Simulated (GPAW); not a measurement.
## Work function of 1T-NiSe2 monolayer at several levels

Aim: the work function of both faces of 1T-NiSe2 monolayer, and its spread over functionals and bases.

Program: GPAW 26.7.0. Level of theory: GPAW, PAW setups; layer in a repeated cell with vacuum, relaxation of atoms and in-plane cell, in the first sound run; inputs show where later runs differ. Results are calculated unless marked as measured.

Most raw output is cut from this account.

### 1. Set-up

The cell holds 3 atoms: 2 Se and 1 Ni. Cell: a = 3.550 Å, b = 3.550 Å, c = 20.241 Å, α = 90.0°, β = 90.0°, γ = 120.0°. Vacuum lies along c.

### 2. Relaxing the atoms

The atoms are relaxed first, since the surface dipole, and with it the work function, follows the positions of the outer layers.

Contents of run.py:

```python
import json
import numpy as np
from ase import Atoms
from ase.filters import FrechetCellFilter
from ase.optimize import BFGS
from gpaw import GPAW, PW

slab = Atoms(
    ['Se', 'Ni', 'Se'],
    positions=[
        [1.77500, 1.02480, 9.00000],
        [0.00000, 0.00000, 10.12074],
        [-0.00000, 2.04959, 11.24148]],
    cell=[[3.55, 0.0, 0.0], [-1.775, 3.07439, 0.0], [0.0, 0.0, 20.2415]],
    pbc=[True, True, True])

slab.calc = GPAW(mode=PW(600), xc='PBE', kpts={'size': (9, 9, 1), 'gamma': True},
                 occupations={'name': 'fermi-dirac', 'width': 0.05}, nbands='160%',
                 convergence={'density': 1e-05}, maxiter=200,
                 symmetry={'tolerance': 1e-3}, txt='slab.txt')
result = {}
# The in-plane cell is free; stress needs a cell that repeats along all three vectors
path = []
opt = BFGS(FrechetCellFilter(slab, mask=[1, 1, 0, 0, 0, 1]), maxstep=0.2)
opt.attach(lambda: path.append((slab.get_potential_energy(), slab.positions.tolist(), slab.get_forces().tolist())))
result['relaxed'] = bool(opt.run(fmax=0.02, steps=45))
result['path'] = path
result['cell'] = slab.cell.tolist()
print('in-plane lattice', slab.cell.cellpar().round(4)[[0, 1, 5]])
energy = slab.get_potential_energy()
fermi = slab.calc.get_fermi_level()
v = slab.calc.get_electrostatic_potential().mean((0, 1)) - fermi
n = slab.calc.get_pseudo_density().mean((0, 1))
L = slab.cell[2, 2]
z = np.arange(len(v)) * L / len(v)
low, high = slab.positions[:, 2].min(), slab.positions[:, 2].max()
below, above = np.interp([low - 6.8, high + 6.8], z, v)
slopes = [np.interp(x, z, np.gradient(v, z)) for x in (low - 6.8, high + 6.8)]
eps = np.array([[slab.calc.get_eigenvalues(k, s) for k in range(len(slab.calc.get_ibz_k_points()))]
                for s in range(slab.calc.get_number_of_spins())]) - fermi
top, bottom = eps[eps < 0].max(), eps[eps > 0].min()
dipole = slab.get_dipole_moment()[2]
print(f'energy {energy:.4f} eV, Fermi level {fermi:.4f} eV, dipole {dipole:.5f} e A')
print(f'potential 6.8 A off the faces, from the Fermi level: lower {below:.4f} eV, upper {above:.4f} eV')
print(f'slope of the potential there: lower {slopes[0]:.5f}, upper {slopes[1]:.5f} eV/A')
print(f'nearest levels on the mesh: {top:.4f} and {bottom:.4f} eV')
print('magnetic moment', round(slab.get_magnetic_moment(), 3))
result.update(energy=energy, fermi=fermi, dipole=dipole, below=below, above=above, slopes=slopes, edges=[top, bottom],
              z=z.tolist(), v=v.tolist(), n=n.tolist(), positions=slab.positions.tolist(),
              forces=slab.get_forces(apply_constraint=False).tolist(), moments=slab.get_magnetic_moments().tolist())
json.dump(result, open('result.json', 'w'))
```

Run with:

```console
$ OMP_NUM_THREADS=1 OPENBLAS_NUM_THREADS=1 python run.py
```

Run time: 5.1 min. Hardware: 1 thread of Arm Neoverse V2, shared host; peak memory 0.44 GiB.

This run has no spin polarisation, although Ni can carry a moment.

This step gave:

```yaml
dipole_along_the_normal: -3.24e-5 e·Å
levels_nearest_the_fermi_level_on_the_mesh: -0.06706, 0.1391 eV from the Fermi level
```

The electrostatic potential energy of an electron (without an applied field's), less the Fermi level, planar mean by z:

```
z (Å)  electrostatic potential energy of an electron (without an applied field's), less the Fermi level, planar mean (eV)
    0                                                                                                                4.97
    1                                                                                                                4.97
    2                                                                                                                4.97
    3                                                                                                                4.97
    4                                                                                                                4.97
    5                                                                                                                4.97
    6                                                                                                                4.96
    7                                                                                                                4.77
    8                                                                                                                1.35
    9                                                                                                               -16.7
   10                                                                                                               -8.84
   11                                                                                                               -10.9
   12                                                                                                               -2.16
   13                                                                                                                4.57
   14                                                                                                                4.95
   15                                                                                                                4.97
   16                                                                                                                4.97
   17                                                                                                                4.97
   18                                                                                                                4.97
   19                                                                                                                4.97
   20                                                                                                                4.97
```

The pseudo valence density, planar mean by z:

```
z (Å)  pseudo valence density, planar mean (e/Å³)
    5                                      3.7e-5
    6                                      5.5e-4
    7                                     0.00941
    8                                       0.159
    9                                       0.273
   10                                        1.78
   11                                       0.432
   12                                       0.264
   13                                      0.0187
   14                                     0.00105
   15                                      7.0e-5
```

The relaxation lowered the energy of the cell by 0.166 eV (energies extrapolated to zero smearing; the optimiser's log prints free energies). The largest force left on a free atom is 0.0053 eV/Å.

### 3. The slab's potential

With the geometry fixed, the planar mean of the potential gives the vacuum level on each side.

This step: GPAW, PAW setups; slab in vacuum (GPAW 26.7.0).

The cell differs from the one that the last finished run ended in (c 20.241 → 20.495 Å).

run.py: that of step 2 with these lines changed.

```diff
@@ -3,4 +3,2 @@
 from ase import Atoms
-from ase.filters import FrechetCellFilter
-from ase.optimize import BFGS
 from gpaw import GPAW, PW
@@ -10,21 +8,14 @@
     positions=[
-        [1.77500, 1.02480, 9.00000],
-        [0.00000, 0.00000, 10.12074],
-        [-0.00000, 2.04959, 11.24148]],
-    cell=[[3.55, 0.0, 0.0], [-1.775, 3.07439, 0.0], [0.0, 0.0, 20.2415]],
-    pbc=[True, True, True])
+        [1.76973, 1.02176, 9.00000],
+        [-0.00000, -0.00000, 10.24768],
+        [0.00000, 2.04351, 11.49535]],
+    cell=[[3.53947, 0.0, 0.0], [-1.76973, 3.06527, 0.0], [0.0, 0.0, 20.4954]],
+    pbc=[True, True, False])
 
-slab.calc = GPAW(mode=PW(600), xc='PBE', kpts={'size': (9, 9, 1), 'gamma': True},
+slab.calc = GPAW(mode=PW(400), xc='PBE', kpts={'size': (9, 9, 1), 'gamma': True},
                  occupations={'name': 'fermi-dirac', 'width': 0.05}, nbands='160%',
                  convergence={'density': 1e-05}, maxiter=200,
+                 poissonsolver={'dipolelayer': 'xy'},
                  symmetry={'tolerance': 1e-3}, txt='slab.txt')
 result = {}
-# The in-plane cell is free; stress needs a cell that repeats along all three vectors
-path = []
-opt = BFGS(FrechetCellFilter(slab, mask=[1, 1, 0, 0, 0, 1]), maxstep=0.2)
-opt.attach(lambda: path.append((slab.get_potential_energy(), slab.positions.tolist(), slab.get_forces().tolist())))
-result['relaxed'] = bool(opt.run(fmax=0.02, steps=45))
-result['path'] = path
-result['cell'] = slab.cell.tolist()
-print('in-plane lattice', slab.cell.cellpar().round(4)[[0, 1, 5]])
 energy = slab.get_potential_energy()
```

Wall time 25 s (1 thread); peak memory 0.2 GiB.

Numbers from this step:

| Item | Value |
| --- | --- |
| dipole along the normal | -2.44e-4 e·Å |
| levels nearest the Fermi level on the mesh | -0.06850, 0.1403 eV from the Fermi level |
| upper work function | 4.977 eV |
| lower work function | 4.970 eV |

Electrostatic potential energy of an electron (without an applied field's), less the Fermi level, planar mean against z:

```
z (Å)  electrostatic potential energy of an electron (without an applied field's), less the Fermi level, planar mean (eV)
  0.0                                                                                                                4.97
  0.5                                                                                                                4.97
  1.0                                                                                                                4.97
  1.5                                                                                                                4.97
  2.0                                                                                                                4.97
  2.5                                                                                                                4.97
  3.0                                                                                                                4.97
  3.5                                                                                                                4.97
  4.0                                                                                                                4.97
  4.5                                                                                                                4.97
  5.0                                                                                                                4.97
  5.5                                                                                                                4.97
  6.0                                                                                                                4.96
  6.5                                                                                                                4.93
  7.0                                                                                                                4.82
  7.5                                                                                                                4.37
  8.0                                                                                                                2.46
  8.5                                                                                                               -5.18
  9.0                                                                                                               -17.6
  9.5                                                                                                               -8.16
 10.0                                                                                                               -7.95
 10.5                                                                                                               -7.91
 11.0                                                                                                               -8.25
 11.5                                                                                                               -17.6
 12.0                                                                                                               -5.05
 12.5                                                                                                                2.49
 13.0                                                                                                                4.39
 13.5                                                                                                                4.83
 14.0                                                                                                                4.94
 14.5                                                                                                                4.97
 15.0                                                                                                                4.97
 15.5                                                                                                                4.98
 16.0                                                                                                                4.98
 16.5                                                                                                                4.98
 17.0                                                                                                                4.98
 17.5                                                                                                                4.98
 18.0                                                                                                                4.98
 18.5                                                                                                                4.98
 19.0                                                                                                                4.98
 19.5                                                                                                                4.98
 20.0                                                                                                                4.98
```

Pseudo valence density, planar mean against z:

```
z (Å)  pseudo valence density, planar mean (e/Å³)
 0.00                                           0
 0.64                                           0
 1.07                                           0
 1.71                                           0
 2.13                                           0
 2.78                                           0
 3.20                                           0
 3.84                                      2.8e-6
 4.48                                      5.3e-6
 4.91                                      1.9e-5
 5.55                                      1.1e-4
 5.98                                      3.6e-4
 6.62                                     0.00211
 7.05                                     0.00719
 7.69                                      0.0471
 8.33                                       0.244
 8.75                                       0.303
 9.39                                       0.449
 9.82                                       0.813
10.46                                        1.54
10.89                                       0.515
11.53                                       0.200
11.96                                       0.330
12.60                                      0.0861
13.24                                      0.0134
13.66                                     0.00388
14.30                                      6.4e-4
14.73                                      2.0e-4
15.37                                      3.7e-5
15.80                                      1.3e-5
16.44                                           0
17.08                                      2.0e-6
17.51                                           0
18.15                                           0
18.57                                           0
19.21                                           0
19.64                                           0
20.28                                           0
```

The potential is flat to 3.5e-5 eV/Å where it is read, so the vacuum is wide enough.

(Continued in part 2 of 3.)

[Logs are printed without paths, hosts, clocks, repeated set-up lines and the standing remarks that a program may print on its own settings, such as how far it seeks lower states.]

[Hosts, paths, dates, database ids (printed as entryN), source tags and the programs' standing remarks are cut or masked in the printed files.]
